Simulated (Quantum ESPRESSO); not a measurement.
# CdSe (F-43m): a volume series of phonon spectra

Aim: how the vibrations of CdSe shift with volume, and the expansion that follows. The starting cell is a computed one from a database.

Calculated with Quantum ESPRESSO 7.5; DFT PBE, scalar-relativistic, plane waves, GBRV ultrasoft pseudopotentials.

## Step 1: Starting point

The structure is cubic, space group F-43m (No. 216). Conventional cell: a = 6.141 Å, b = 6.141 Å, c = 6.141 Å, α = 90.00°, β = 90.00°, γ = 90.00°. Nearest to Cd lie 4 Se at 2.66 Å. Se has 4 Cd at 2.66 Å nearest. Farther neighbours and most contacts between anions are not listed.

Structure file:

```cif
data_structure
_symmetry_space_group_name_H-M 'F-43m'
_symmetry_Int_Tables_number 216
_cell_length_a 6.1405
_cell_length_b 6.1405
_cell_length_c 6.1405
_cell_angle_alpha 90.000
_cell_angle_beta 90.000
_cell_angle_gamma 90.000
_cell_volume 231.54
loop_
_atom_site_label
_atom_site_type_symbol
_atom_site_symmetry_multiplicity
_atom_site_Wyckoff_symbol
_atom_site_fract_x
_atom_site_fract_y
_atom_site_fract_z
_atom_site_occupancy
Cd1 Cd 4 a 0.00000 0.00000 0.00000 1
Se1 Se 4 c 0.25000 0.25000 0.25000 1
```

## Step 2: A first coarse run

Before spending time, one coarse run tells the gap and the pressure of the starting cell.

Input file probe.in:

```
&CONTROL
  calculation = 'scf'
  prefix      = 'x'
  outdir      = './tmp'
  pseudo_dir  = './pseudo'
  tprnfor     = .true.
  tstress     = .true.
  verbosity   = 'high'
/
&SYSTEM
  ibrav       = 0
  nat         = 2
  ntyp        = 2
  ecutwfc     = 40.0
  ecutrho     = 240.0
  occupations = 'smearing'
  smearing    = 'gaussian'
  degauss     = 0.01
/
&ELECTRONS
  conv_thr         = 1.0d-07
  mixing_beta      = 0.7
  electron_maxstep = 100
/
ATOMIC_SPECIES
 Cd    112.4140  Cd.upf
 Se     78.9710  Se.upf
CELL_PARAMETERS angstrom
     0.000000000    3.070271199    3.070271199
     3.070271199    0.000000000    3.070271199
     3.070271199    3.070271199    0.000000000
ATOMIC_POSITIONS crystal
 Cd     0.000000000   0.000000000   0.000000000
 Se     0.750000000   0.750000000   0.750000000
K_POINTS automatic
 6 6 6 0 0 0
```

On the command line:

```
OMP_NUM_THREADS=1 mpirun -n 8 pw.x -nk 8 -in probe.in > probe.out
```

What it wrote:

```text
Program PWSCF v.7.5

     This program is part of the open-source Quantum ESPRESSO suite
     for quantum simulation of materials; please cite
         "P. Giannozzi et al., J. Phys.:Condens. Matter 21 395502 (2009);
         "P. Giannozzi et al., J. Phys.:Condens. Matter 29 465901 (2017);
         "P. Giannozzi et al., J. Chem. Phys. 152 154105 (2020);
     in publications or presentations arising from this work. More details at

     Message from routine setup:
     using ibrav=0 with symmetry is DISCOURAGED, use correct ibrav instead

     G-vector sticks info
     --------------------
     sticks:   dense  smooth     PW     G-vecs:    dense   smooth      PW
     Sum        1111     745    223                24357    13371    2229

     Using Slab Decomposition

     bravais-lattice index     =            0
     lattice parameter (alat)  =       8.2052  a.u.
     unit-cell volume          =     390.6221 (a.u.)^3
     number of atoms/cell      =            2
     number of atomic types    =            2
     number of electrons       =        18.00
     number of Kohn-Sham states=           13
     kinetic-energy cutoff     =      40.0000  Ry
     charge density cutoff     =     240.0000  Ry
     scf convergence threshold =      1.0E-07
     mixing beta               =       0.7000
     number of iterations used =            8  plain     mixing
     Exchange-correlation= SLA  PW   PBE  PBE
                           (   1   4   3   4   0   0   0)

     celldm(1)=   8.205227  celldm(2)=   0.000000  celldm(3)=   0.000000
     celldm(4)=   0.000000  celldm(5)=   0.000000  celldm(6)=   0.000000

     crystal axes: (cart. coord. in units of alat)
               a(1) = (   0.000000   0.707107   0.707107 )
               a(2) = (   0.707107   0.000000   0.707107 )
               a(3) = (   0.707107   0.707107   0.000000 )

     reciprocal axes: (cart. coord. in units 2 pi/alat)
               b(1) = ( -0.707107  0.707107  0.707107 )
               b(2) = (  0.707107 -0.707107  0.707107 )
               b(3) = (  0.707107  0.707107 -0.707107 )

     PseudoPot. # 1 for Cd read from file:
     ./pseudo/Cd.upf
     Pseudo is Ultrasoft + core correction, Zval = 12.0
     Using radial grid of  889 points,  6 beta functions with:
                l(1) =   0
                l(2) =   0
                l(3) =   1
                l(4) =   1
                l(5) =   2
                l(6) =   2
     Q(r) pseudized with  6 coefficients,  rinner =    1.000   1.000   1.000
                                                       1.000   1.000

     PseudoPot. # 2 for Se read from file:
     ./pseudo/Se.upf
     Pseudo is Ultrasoft + core correction, Zval =  6.0
     Using radial grid of  877 points,  6 beta functions with:
                l(1) =   0
                l(2) =   0
                l(3) =   1
                l(4) =   1
                l(5) =   2
                l(6) =   2
     Q(r) pseudized with  8 coefficients,  rinner =    1.300   1.300   1.300
                                                       1.300   1.300

     atomic species   valence    mass     pseudopotential
     Cd               12.00   112.41400     Cd( 1.00)
     Se                6.00    78.97100     Se( 1.00)

     24 Sym. Ops. (no inversion) found

                                    s                        frac. trans.

      isym =  1     identity

 cryst.   s( 1) = (     1          0          0      )
                  (     0          1          0      )
                  (     0          0          1      )

 cart.    s( 1) = (  1.0000000 -0.0000000  0.0000000 )
                  ( -0.0000000  1.0000000  0.0000000 )
                  ( -0.0000000  0.0000000  1.0000000 )

      isym =  2     180 deg rotation - cart. axis [0,0,1]

 cryst.   s( 2) = (     0          1         -1      )
                  (     1          0         -1      )
                  (     0          0         -1      )

 cart.    s( 2) = ( -1.0000000  0.0000000  0.0000000 )
                  (  0.0000000 -1.0000000  0.0000000 )
                  (  0.0000000 -0.0000000  1.0000000 )

      isym =  3     180 deg rotation - cart. axis [0,1,0]

 cryst.   s( 3) = (     0         -1          1      )
                  (     0         -1          0      )
                  (     1         -1          0      )

 cart.    s( 3) = ( -1.0000000 -0.0000000 -0.0000000 )
                  (  0.0000000  1.0000000 -0.0000000 )
                  (  0.0000000  0.0000000 -1.0000000 )

      isym =  4     180 deg rotation - cart. axis [1,0,0]

 cryst.   s( 4) = (    -1          0          0      )
                  (    -1          0          1      )
                  (    -1          1          0      )

 cart.    s( 4) = (  1.0000000  0.0000000 -0.0000000 )
                  ( -0.0000000 -1.0000000 -0.0000000 )
                  ( -0.0000000 -0.0000000 -1.0000000 )

      isym =  5     120 deg rotation - cart. axis [-1,-1,-1]

 cryst.   s( 5) = (     0          0          1      )
[...]
cart.    s( 5) = (  0.0000000  1.0000000 -0.0000000 )
[...]
isym =  6     120 deg rotation - cart. axis [-1,1,1]

 cryst.   s( 6) = (     1         -1          0      )
[...]
cart.    s( 6) = ( -0.0000000 -1.0000000 -0.0000000 )
[...]
isym =  7     120 deg rotation - cart. axis [1,1,-1]

 cryst.   s( 7) = (    -1          1          0      )
[...]
cart.    s( 7) = ( -0.0000000  1.0000000  0.0000000 )
[...]
isym =  8     120 deg rotation - cart. axis [1,-1,1]

 cryst.   s( 8) = (     0          0         -1      )
[...]
cart.    s( 8) = (  0.0000000 -1.0000000  0.0000000 )
[...]
isym =  9     120 deg rotation - cart. axis [1,1,1]

 cryst.   s( 9) = (     0          1          0      )
[...]
cart.    s( 9) = ( -0.0000000  0.0000000  1.0000000 )
[...]
isym = 10     120 deg rotation - cart. axis [-1,1,-1]

 cryst.   s(10) = (    -1          0          1      )
[...]
cart.    s(10) = (  0.0000000 -0.0000000  1.0000000 )
[...]
isym = 11     120 deg rotation - cart. axis [1,-1,-1]

 cryst.   s(11) = (     1          0         -1      )
[...]
cart.    s(11) = (  0.0000000  0.0000000 -1.0000000 )
[...]
isym = 12     120 deg rotation - cart. axis [-1,-1,1]

 cryst.   s(12) = (     0         -1          0      )
[...]
-7.3583  -2.7899  -2.7899  -2.7708  -2.5139  -2.4851   3.2982   4.4537
     4.4537   7.3623   9.8516  11.7129  11.7129

     occupation numbers
     1.0000   1.0000   1.0000   1.0000   1.0000   1.0000   1.0000   1.0000
     1.0000   0.0000   0.0000   0.0000   0.0000

          k = 0.3536 0.1179-0.1179 (  1663 PWs)   bands (ev):

    -7.2118  -2.7583  -2.7379  -2.6000  -2.4731  -2.4731   2.0165   3.9803
     4.0605   8.1502   9.8743  11.7173  12.2488

     occupation numbers
     1.0000   1.0000   1.0000   1.0000   1.0000   1.0000   1.0000   1.0000
     1.0000   0.0000   0.0000   0.0000   0.0000

          k =-0.2357-0.4714 0.4714 (  1669 PWs)   bands (ev):

    -7.0936  -2.7389  -2.7172  -2.5182  -2.4724  -2.2081   0.9737   3.4826
     3.9689   8.2740  10.5803  12.1068  12.1471

     occupation numbers
     1.0000   1.0000   1.0000   1.0000   1.0000   1.0000   1.0000   1.0000
     1.0000   0.0000   0.0000   0.0000   0.0000

          k =-0.1179-0.3536 0.3536 (  1664 PWs)   bands (ev):

    -7.1230  -2.7395  -2.7363  -2.4994  -2.4985  -2.2858   1.2251   3.3545
     4.2490   8.2885  10.8621  11.7143  11.8577

     occupation numbers
     1.0000   1.0000   1.0000   1.0000   1.0000   1.0000   1.0000   1.0000
     1.0000   0.0000   0.0000   0.0000   0.0000

          k = 0.0000-0.2357 0.2357 (  1664 PWs)   bands (ev):

[...]
occupation numbers
[...]
k = 0.4714 0.0000-0.0000 (  1668 PWs)   bands (ev):

[...]
occupation numbers
[...]
k =-0.1179-0.5893 0.5893 (  1674 PWs)   bands (ev):

[...]
occupation numbers
[...]
k =-0.0000-0.4714 0.4714 (  1668 PWs)   bands (ev):

[...]
occupation numbers
[...]
k =-0.7071 0.0000 0.0000 (  1660 PWs)   bands (ev):

    -7.0089  -2.6634  -2.6028  -2.6028  -2.4442  -2.1642   1.0143   3.2083
     3.2083   8.1710   8.7095  13.9337  15.0163

     occupation numbers
     1.0000   1.0000   1.0000   1.0000   1.0000   1.0000   1.0000   1.0000
     1.0000   0.0000   0.0000   0.0000   0.0000

          k =-0.2357-0.4714 0.7071 (  1669 PWs)   bands (ev):

    -7.0954  -2.7087  -2.7007  -2.5597  -2.4738  -2.2736   1.4252   3.0650
     3.7748   9.0488   9.8528  11.2724  13.3452

     occupation numbers
     1.0000   1.0000   1.0000   1.0000   1.0000   1.0000   1.0000   1.0000
     1.0000   0.0000   0.0000   0.0000   0.0000

          k =-0.1179-0.3536 0.5893 (  1670 PWs)   bands (ev):

    -7.0375  -2.7019  -2.6767  -2.5270  -2.4878  -2.1005   1.0719   2.7561
     3.4978   9.2999  10.3156  11.4840  13.4176

     occupation numbers
     1.0000   1.0000   1.0000   1.0000   1.0000   1.0000   1.0000   1.0000
     1.0000   0.0000   0.0000   0.0000   0.0000

          k =-0.7071 0.2357 0.0000 (  1668 PWs)   bands (ev):

    -7.0094  -2.6693  -2.6528  -2.5561  -2.4726  -2.0768   1.0831   2.9335
     2.9505   9.3665   9.5184  12.4723  12.9815

     occupation numbers
     1.0000   1.0000   1.0000   1.0000   1.0000   1.0000   1.0000   1.0000
     1.0000   0.0000   0.0000   0.0000   0.0000

     the Fermi energy is     5.2642 ev

!    total energy              =    -158.41715392 Ry
     estimated scf accuracy    <       0.00000001 Ry
     smearing contrib. (-TS)   =      -0.00000231 Ry
     internal energy E=F+TS    =    -158.41715161 Ry

     The total energy is F=E-TS. E is the sum of the following terms:
     one-electron contribution =     -42.50280808 Ry
     hartree contribution      =      34.26628142 Ry
     xc contribution           =     -69.10870640 Ry
     ewald contribution        =     -81.07191855 Ry

     convergence has been achieved in   7 iterations

     negative rho (up, down):  2.285E-02 0.000E+00

     Forces acting on atoms (cartesian axes, Ry/au):

     atom    1 type  1   force =     0.00000000    0.00000000   -0.00000000
     atom    2 type  2   force =     0.00000000    0.00000000   -0.00000000
     The non-local contrib.  to forces
     atom    1 type  1   force =    -0.00000000   -0.00000000    0.00000000
     atom    2 type  2   force =     0.00000000    0.00000000   -0.00000000
     The ionic contribution  to forces
     atom    1 type  1   force =     0.00000000    0.00000000    0.00000000
     atom    2 type  2   force =    -0.00000000    0.00000000    0.00000000
     The local contribution  to forces
     atom    1 type  1   force =     0.00000000   -0.00000000    0.00000000
     atom    2 type  2   force =    -0.00000000   -0.00000000   -0.00000000
     The core correction contribution to forces
     atom    1 type  1   force =     0.00000000    0.00000000   -0.00000000
     atom    2 type  2   force =     0.00000000   -0.00000000   -0.00000000
     The Hubbard contrib.    to forces
     atom    1 type  1   force =     0.00000000    0.00000000    0.00000000
     atom    2 type  2   force =     0.00000000    0.00000000    0.00000000
     The SCF correction term to forces
     atom    1 type  1   force =     0.00000000   -0.00000000   -0.00000000
     atom    2 type  2   force =     0.00000000    0.00000000   -0.00000000

     Total force =     0.000000     Total SCF correction =     0.000000

     Computing stress (Cartesian axis) and pressure

     negative rho (up, down):  2.285E-02 0.000E+00
          total   stress  (Ry/bohr**3)                   (kbar)     P=       13.06
   0.00008880  -0.00000000   0.00000000           13.06       -0.00        0.00
   0.00000000   0.00008880  -0.00000000            0.00       13.06       -0.00
  -0.00000000  -0.00000000   0.00008880           -0.00       -0.00       13.06

     kinetic stress (kbar)   8568.97      0.00      0.00
                                0.00   8568.97     -0.00
                                0.00      0.00   8568.97

     local   stress (kbar)   -134.89     -0.00     -0.00
                               -0.00   -134.89     -0.00
                               -0.00     -0.00   -134.89

     nonloc. stress (kbar)    920.78     -0.00     -0.00
                               -0.00    920.78      0.00
                               -0.00      0.00    920.78

     hartree stress (kbar)   4301.47      0.00     -0.00
                                0.00   4301.47     -0.00
                               -0.00     -0.00   4301.47

     exc-cor stress (kbar)  15291.77      0.00     -0.00
                                0.00  15291.77      0.00
                               -0.00      0.00  15291.77

     corecor stress (kbar) -18758.03     -0.00      0.00
                               -0.00 -18758.03     -0.00
                                0.00     -0.00 -18758.03

     ewald   stress (kbar) -10177.01      0.00     -0.00
                                0.00 -10177.01      0.00
                               -0.00      0.00 -10177.01

     hubbard stress (kbar)      0.00      0.00      0.00
                                0.00      0.00      0.00
                                0.00      0.00      0.00

     DFT-D   stress (kbar)      0.00      0.00      0.00
[...]
XDM     stress (kbar)      0.00      0.00      0.00
[...]
dft-nl  stress (kbar)      0.00      0.00      0.00
                                0.00      0.00      0.00
                                0.00      0.00      0.00

     TS-vdW  stress (kbar)      0.00      0.00      0.00
                                0.00      0.00      0.00
                                0.00      0.00      0.00

     MDB     stress (kbar)      0.00      0.00      0.00
                                0.00      0.00      0.00
                                0.00      0.00      0.00

     3D-RISM stress (kbar)      0.00      0.00      0.00
                                0.00      0.00      0.00
                                0.00      0.00      0.00

     Writing all to output data dir ./tmp/x.save/ :
     XML data file, charge density, pseudopotentials, collected wavefunctions

   JOB DONE.
```

Run time: 4 s. Hardware: 8 MPI ranks of Arm Neoverse N1, shared host; 31 s of CPU time.

This step gave:

| Property | Result |
| --- | --- |
| volume per atom | 28.94 Å³ |
| pressure | 1.306 GPa |
| gap on the k-mesh | 0.5201 eV |

The start is under 1.3 GPa at this level and looks like an insulator or semiconductor on this mesh.

(Part 1 of 8 ends here.)

[Logs are printed without paths, hosts, clocks, repeated set-up lines and the standing remarks that a program may print on its own settings, such as how far it seeks lower states.]

[Hosts, paths, dates, database ids (printed as entryN), source tags and the programs' standing remarks are cut or masked in the printed files.]

[A step with changed settings may run another functional than the one named; its input shows which.]

[Of the runs on displaced cells, only some may be shown.]
